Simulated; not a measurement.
# Ti2CO2 MXene monolayer in a perpendicular field

Aim: how the Ti2CO2 MXene monolayer screens a field along its normal, and what the field does to its bands. A positive field points along +c.

Program: an electronic-structure code. Level of theory: plane-wave DFT, PBE-D3(BJ), built-in PAW, in the first sound run; inputs show where later runs differ. Results are calculated unless marked as measured.

This is a report of a sequence of runs, with most program output left out.

## (1) Starting point

The cell holds 5 atoms: 2 O, 2 Ti and 1 C. Its edges and angles: a = 3.100 Å, b = 3.100 Å, c = 40.243 Å, α = 90.0°, β = 90.0°, γ = 120.0°. Vacuum lies along c.

As a file:

```cif
data_structure
_symmetry_space_group_name_H-M 'P 1'
_symmetry_Int_Tables_number 1
_cell_length_a 3.1002
_cell_length_b 3.1002
_cell_length_c 40.2431
_cell_angle_alpha 90.000
_cell_angle_beta 90.000
_cell_angle_gamma 120.000
_cell_volume 334.97
loop_
_atom_site_label
_atom_site_type_symbol
_atom_site_fract_x
_atom_site_fract_y
_atom_site_fract_z
_atom_site_occupancy
O1 O 0.33333 0.66667 0.44231 1
Ti2 Ti 0.66667 0.33333 0.46960 1
C3 C 0.00000 0.00000 0.50000 1
Ti4 Ti 0.33333 0.66667 0.53040 1
O5 O 0.66667 0.33333 0.55769 1
```

## (2) Relaxing the slab

The starting cell is a guess, so the in-plane lattice and the atoms are relaxed first, with the slab cut off from its images along the normal.

Contents of input.yaml:

```yaml
crystal:
  lattice:
    - [3.10024, 0.0, 0.0]
    - [-1.55012, 2.6848865978, 0.0]
    - [0.0, 0.0, 40.2430602246]
  atoms:
    - { symbol: O, position: [0.3333333333, 0.6666666667, 0.4423122869] }
    - { symbol: Ti, position: [0.6666666667, 0.3333333333, 0.4696029054], spin: 1.0 }
    - { symbol: C, position: [0.0, 0.0, 0.5] }
    - { symbol: Ti, position: [0.3333333333, 0.6666666667, 0.5303970946], spin: 1.0 }
    - { symbol: O, position: [0.6666666667, 0.3333333333, 0.5576877131] }
  periodic: [true, true, false]
magnetization:
  spin_polarized: true
kpoints:
  mp_grid: { grid: [12, 12, 1] }
hamiltonian:
  xc: pbe
  dispersion: d3bj
scf:
  occupations: { method: fermi_dirac, width: 0.05 }
  convergence: { dr2_threshold: 1.0e-09 }
relax:
  f_tol: 0.004
  max_steps: 90
  cell: {}
output:
  write_potential: true
  write_density: true
  volumetric_format: npy
```

The run is started by

```
$ dft run input.yaml --threads 4 --pin off --max-ram 6144MiB --backend cpu --events-out ev --progress --plain --runs-dir out
```

The job ended after 51 s (4 threads of Intel Xeon Platinum 8488C (Sapphire Rapids), shared host; peak memory 0.95 GiB; 3.3 min of CPU time).

Relaxation path:

```
step  energy less that of the first step (eV)  largest force component (eV/Å)  volume (Å³)
   1                                   0.0000                          3.5648       334.97
   2                                  -0.7923                          0.8177       318.01
   3                                  -0.8266                          0.5499       319.68
   4                                  -0.8553                          0.0640       316.20
   5                                  -0.8554                          0.0360       316.23
   6                                  -0.8555                          0.0003       316.16
  7*                                  -0.8482                          0.0012       316.16
   8                                  -0.8485                          0.0010       315.75
  9*                                  -0.8483                          0.0010       315.75
```

Relaxation steps marked * repeat the geometry before them on a plane-wave basis chosen anew for their cell, so energy and pressure can jump there.

Forces are held to the 12 operations that the run works with; a distortion that breaks them can't arise in this run.

| cell as run | before | after | change |
| --- | --- | --- | --- |
| a (Å) | 3.100 | 3.010 | -2.9 % |
| b (Å) | 3.100 | 3.010 | -2.9 % |

The atoms that moved most (Å, along periodic axes as changes of fractional coordinates times the final cell, across vacuum about the mean position):

```
atom     dx     dy      dz  length
  O5  0.000  0.000  -0.106   0.106
  O1  0.000  0.000   0.106   0.106
 Ti4  0.000  0.000   0.079   0.079
 Ti2  0.000  0.000  -0.079   0.079
```

Final coordinates:

```xyz
5
Lattice="3.0099 0.0000 0.0000 -1.5050 2.6067 0.0000 0.0000 0.0000 40.2431" Properties=species:S:1:pos:R:3
O     0.0000    1.7378   17.9056
Ti    1.5050    0.8689   18.8195
C     0.0000    0.0000   20.1215
Ti    0.0000    1.7378   21.4235
O     1.5050    0.8689   22.3375
```

This step gave:

* energy at zero smearing: -6391.5840 eV

The lattice constant a goes from 3.100 to 3.010 Å.

## (3) Single point, field 0

A sawtooth potential applies the field, turning back in the middle of the vacuum. With the dipole correction the typed value is the field outside the slab. The induced dipole is small, so the SCF threshold is tight.

The cell differs from the one that the last finished run ended in (c 40.243 → 22.432 Å).

Contents of input.yaml:

```yaml
crystal:
  lattice:
    - [3.0099478682, 0.0, 0.0]
    - [-1.5049739341, 2.6066913179, 0.0]
    - [0.0, 0.0, 22.4318544021]
  atoms:
    - { symbol: O, position: [0.3333333333, 0.6666666667, 0.4012151576] }
    - { symbol: Ti, position: [0.6666666667, 0.3333333333, 0.4419572927] }
    - { symbol: C, position: [0.0, 0.0, 0.5] }
    - { symbol: Ti, position: [0.3333333333, 0.6666666667, 0.5580427073] }
    - { symbol: O, position: [0.6666666667, 0.3333333333, 0.5987848424] }
kpoints:
  mp_grid: { grid: [18, 18, 1] }
  band_path:
    path: [[0, 0, 0], [0.5, 0, 0], [0.33333333, 0.33333333, 0], [0, 0, 0]]
    npoints: 16
hamiltonian:
  xc: pbe
  dispersion: d3bj
scf:
  occupations: { method: fermi_dirac, width: 0.02585 }
  convergence: { dr2_threshold: 1.0e-10 }
efield:
  axis: 3
  dipole_correction: true
  ramp_position: 0.97
  ramp_width: 0.06
  amplitude: 0
output:
  dos: { projected: true, e_range: [-6, 5] }
  bader: true
  write_potential: true
  write_density: true
  volumetric_format: npy
  elf: true
```

It took 16 s on 4 threads; peak memory 0.61 GiB.

This step gave:

| Item | Value |
| --- | --- |
| dipole along the normal | 4.64e-6 e·Å |
| gap along the path | 0.3074 eV |
| smallest direct gap along the path | 0.6667 eV |
| ionisation energy, upper face | 5.838 eV |
| electron affinity, upper face | 5.530 eV |
| gap, the smaller of path and mesh | 0.3074 eV |

Running mean over a fixed 2.5 Å (it still follows the layers) of the planar mean; the ramp of the sawtooth is left out. Electron's electrostatic potential energy less the Fermi level against z:

| z (Å) | electron's electrostatic potential energy less the Fermi level (eV) |
| --- | --- |
| 2.99 | 5.70 |
| 3.44 | 5.70 |
| 3.89 | 5.70 |
| 4.34 | 5.70 |
| 4.79 | 5.70 |
| 5.23 | 5.70 |
| 5.68 | 5.70 |
| 6.13 | 5.69 |
| 6.58 | 5.65 |
| 7.03 | 5.47 |
| 7.48 | 4.41 |
| 7.93 | 1.94 |
| 8.37 | -1.26 |
| 8.82 | -4.49 |
| 9.27 | -7.21 |
| 9.72 | -9.10 |
| 10.17 | -10.1 |
| 10.62 | -9.52 |
| 11.07 | -9.06 |
| 11.37 | -9.06 |
| 11.81 | -9.52 |
| 12.26 | -10.1 |
| 12.71 | -9.10 |
| 13.16 | -7.21 |
| 13.61 | -4.49 |
| 14.06 | -1.26 |
| 14.51 | 1.94 |
| 14.95 | 4.41 |
| 15.40 | 5.47 |
| 15.85 | 5.65 |
| 16.30 | 5.69 |
| 16.75 | 5.70 |
| 17.20 | 5.70 |
| 17.65 | 5.70 |
| 18.09 | 5.70 |
| 18.54 | 5.70 |
| 18.99 | 5.70 |
| 19.44 | 5.70 |

The density of states has structure finer than the step of the table below, so its rows give means over 0.2 eV, whole bins alone (the curve runs from -6 to 1.09 eV). Peaks (eV: height): -5.59: 11.4, -5.37: 11.0, -4.98: 9.40, -4.65: 12.5, -4.48: 18.7, -4.21: 19.4, -2.06: 7.39.

Density of states against energy, zero at the Fermi level of the run, which the smearing sets inside the gap; means over each step:

```csv
energy (eV),density of states (states/eV a cell)
-5.8,4.73
-5.6,5.58
-5.4,4.67
-5.2,4.02
-5.0,5.24
-4.8,7.30
-4.6,9.36
-4.4,5.76
-4.2,7.33
-4.0,1.30
-3.8,0.0917
-3.6,1.53
-3.4,1.92
-3.2,2.39
-3.0,2.47
-2.8,1.93
-2.6,1.92
-2.4,2.09
-2.2,2.98
-2.0,3.54
-1.8,2.92
-1.6,1.62
-1.4,1.23
-1.2,1.73
-1.0,0.578
-0.8,0.337
-0.6,0.235
-0.4,0.174
-0.2,0.0502
0.0,0
0.2,0.772
0.4,1.99
0.6,4.03
0.8,2.34
```

Projected DOS per atom over height of the atomic layer and energy from the Fermi level. Layers: O Ti C Ti O from below.

Ten even steps from '_' (0.00 states/eV) to '@' (2.91 states/eV), each cell a mean:
```
__::__::__
__==__==__
__..__..__
__________
__________
__________
____..____
____::____
__..--..__
....==....
....--....
__..::..__
....::....
....::....
____..____
__________
%%..__..%%
@@--..--@@
**::--::**
--......--
**::__::**
==::..::==
```
Columns: height of the atomic layer (Å) from 9 to 13.4 (not evenly spaced); rows upwards: energy from the Fermi level (eV) from -5.96 to 1.06.

The electronic bands at the labelled points (eV, zero at the Fermi level of the run, which the smearing sets inside the gap):

| point | band 17 | band 18 | band 19 | band 20 | band 21 | band 22 | band 23 | band 24 |
| --- | --- | --- | --- | --- | --- | --- | --- | --- |
| Γ | -4.65 | -1.28 | -0.14 | -0.14 | 0.53 | 0.53 | 1.36 | 1.36 |
| halfway | -4.08 | -3.00 | -1.56 | -1.54 | 0.45 | 1.35 | 1.68 | 2.28 |
| M | -4.22 | -3.72 | -2.02 | -1.66 | 0.17 | 1.46 | 2.10 | 2.14 |
| halfway | -4.27 | -3.56 | -2.62 | -2.32 | 0.75 | 1.48 | 1.79 | 2.25 |
| K | -4.22 | -3.31 | -3.00 | -3.00 | 1.06 | 1.49 | 1.49 | 2.31 |
| halfway | -4.05 | -3.01 | -2.29 | -1.72 | 0.66 | 1.53 | 1.77 | 2.10 |
| Γ | -4.65 | -1.28 | -0.14 | -0.14 | 0.53 | 0.53 | 1.36 | 1.36 |

Valence density in the ca plane at fractional y = 0.333, with atoms of Ti and O within 0.2 Å of it. It is the smooth field of the valence electrons, not physical close to the nuclei.

Ten steps, logarithmic in the rise over the least value, from '0' (0.0 e/Å³) to '9' (9.4 e/Å³), each cell a mean:
```
00000000000000000001234664332223454310000000
00000000000000000000137997322224787520000000
00000000000000000000148998421125898620000000
00000000000000000000137986322224687420000000
00000000000000000001234554332223454210000000
00000000000000000002333323333343322100000000
00000000000000000012343223344444321000000000
00000000000000000001333333333333332100000000
```
Columns run along c (16.0 Å, from fractional 0.06 to 0.78 of the cell), rows up along a (3.0 Å). Atoms in or near the plane, at fractional coordinates: Ti at (0.44, 0.67), O at (0.60, 0.67).

Electrostatic potential energy in the ca plane at fractional y = 0.333, with atoms of Ti and O within 0.2 Å of it. With pseudopotentials it is smooth inside the atoms' cores, unlike the true potential.

Ten even steps from '0' (-38 eV) to '9' (5 eV), each cell a mean:
```
99999999999999999999874225788877767999999999
99999999999999999999850001688887201799999999
99999999999999999999740000588886000599999999
99999999999999999999851002688887202799999999
99999999999999999999875335788877778999999999
99999999999999999999988778888755689999999999
99999999999999999999988888877644689999999999
99999999999999999999987777888765789999999999
```
Columns run along c (16.0 Å, from fractional 0.06 to 0.78 of the cell; values clipped at the 3rd and 97th percentile), rows up along a (3.0 Å). Atoms in or near the plane, at fractional coordinates: Ti at (0.44, 0.67), O at (0.60, 0.67).

ELF in the ca plane at fractional y = 0.333, with atoms of Ti and O within 0.2 Å of it. It is the smooth field of the valence electrons, not physical close to the nuclei.

Values, 5 rows by 16 columns, each cell a mean:
```
0.00 0.00 0.00 0.00 0.00 0.05 0.16 0.45 0.30 0.23 0.50 0.75 0.25 0.01 0.00 0.00
0.00 0.00 0.00 0.00 0.00 0.01 0.16 0.36 0.27 0.14 0.62 0.70 0.36 0.02 0.00 0.00
0.00 0.00 0.00 0.00 0.00 0.06 0.18 0.45 0.30 0.22 0.50 0.74 0.25 0.01 0.00 0.00
0.00 0.00 0.00 0.00 0.01 0.19 0.55 0.22 0.56 0.38 0.17 0.23 0.04 0.00 0.00 0.00
0.00 0.00 0.00 0.00 0.01 0.20 0.57 0.21 0.57 0.38 0.14 0.21 0.04 0.00 0.00 0.00
```
Columns run along c (16.0 Å, from fractional 0.11 to 0.83 of the cell), rows up along a (3.0 Å). Atoms in or near the plane, at fractional coordinates: Ti at (0.44, 0.67), O at (0.60, 0.67).

The gap is 0.31 eV, with the valence edge 5.84 eV and the conduction edge 5.53 eV under the upper vacuum level.

## (4) Single point, field 0.03 V/Å

Changes to input.yaml since step 3:

```diff
@@ -27,6 +27,4 @@
   ramp_width: 0.06
-  amplitude: 0
+  amplitude: 0.03
 output:
-  dos: { projected: true, e_range: [-6, 5] }
-  bader: true
   write_potential: true
@@ -34,2 +32 @@
   volumetric_format: npy
-  elf: true
```

The job ended after 5.9 s (4 threads; peak memory 0.59 GiB).

The dipole is 0.00706 e·Å, and the gap 0.307 eV.

## (5) Atoms held, field -0.03 V/Å

Changes to input.yaml since step 4:

```diff
@@ -27,3 +27,3 @@
   ramp_width: 0.06
-  amplitude: 0.03
+  amplitude: -0.03
 output:
```

Elapsed: 6 s, on 4 threads; peak memory 0.59 GiB; 23 s of CPU time.

The dipole is -0.00706 e·Å, and the gap 0.307 eV.

## (6) Single point, field 0.15 V/Å

Changes to input.yaml since step 5:

```diff
@@ -27,3 +27,3 @@
   ramp_width: 0.06
-  amplitude: -0.03
+  amplitude: 0.15
 output:
```

Wall time 6 s (4 threads); peak memory 0.58 GiB.

The dipole is 0.0353 e·Å, and the gap 0.307 eV.

## (7) Atoms held, field 0.25 V/Å

Changes to input.yaml since step 6:

```diff
@@ -27,3 +27,3 @@
   ramp_width: 0.06
-  amplitude: 0.15
+  amplitude: 0.25
 output:
```

The job ended after 6.1 s (4 threads; peak memory 0.58 GiB).

The dipole is 0.0588 e·Å, and the gap 0.307 eV.

## (8) Single point, field -0.25 V/Å

Changes to input.yaml since step 7:

```diff
@@ -27,4 +27,6 @@
   ramp_width: 0.06
-  amplitude: 0.25
+  amplitude: -0.25
 output:
+  dos: { projected: true, e_range: [-6, 5] }
+  bader: true
   write_potential: true
@@ -32 +34,2 @@
   volumetric_format: npy
+  elf: true
```

The job ended after 17 s (4 threads; peak memory 0.59 GiB).

The dipole is -0.0589 e·Å, and the gap 0.307 eV.

## (9) Response, atoms held

This step: plane-wave DFT, PBE-D3(BJ), built-in PAW; response to a field along the normal, atoms held.

The dipoles give the slope, and the difference of two potentials shows where the field is screened.

This step gave:

```yaml
equivalent_conductor_thickness_p_eps_0ae: 5.429 Å
distance_between_the_outer_atoms: 4.432 Å
```

Table of dipole of the cell by applied field:

```
applied field (V/Å)  dipole of the cell (e·Å)
             -0.250                   -0.0589
             -0.030                  -0.00706
              0.000                    4.6e-6
              0.030                   0.00706
              0.150                    0.0353
              0.250                    0.0588
```

Local field over the applied field, running mean. From the potentials at -0.03 and 0.03 V/Å; running mean over 2.5 Å. The local field over applied field by z:

| z (Å) | local field over applied field |
| --- | --- |
| 4.5 | 1.000 |
| 5.0 | 0.999 |
| 5.5 | 0.998 |
| 6.0 | 0.992 |
| 6.5 | 0.974 |
| 7.0 | 0.921 |
| 7.5 | 0.809 |
| 8.0 | 0.654 |
| 8.5 | 0.479 |
| 9.0 | 0.313 |
| 9.5 | 0.176 |
| 10.0 | 0.0926 |
| 10.5 | 0.0530 |
| 11.0 | 0.0446 |
| 11.5 | 0.0446 |
| 12.0 | 0.0564 |
| 12.5 | 0.101 |
| 13.0 | 0.192 |
| 13.5 | 0.335 |
| 14.0 | 0.503 |
| 14.5 | 0.677 |
| 15.0 | 0.827 |
| 15.5 | 0.931 |
| 16.0 | 0.978 |
| 16.5 | 0.993 |
| 17.0 | 0.998 |
| 17.5 | 1.000 |
| 18.0 | 1.000 |

(Part 1 of 2 ends here.)

[Logs are printed without paths, hosts, clocks, repeated set-up lines and the standing remarks that a program may print on its own settings, such as how far it seeks lower states.]

[Hosts, paths, dates, database ids (printed as entryN), source tags and the programs' standing remarks are cut or masked in the printed files.]

[Maps of the electrostatic potential energy from the program leave out the sawtooth potential of an applied field or a dipole correction, so their vacuum need not be flat; planar profiles and work functions include it.]

[The density of states shown here was stored with 400 of the rows of the run's finer table, so its peaks can read low, often by over a quarter, or be missed, and its means over a window can be off by a tenth or more.]
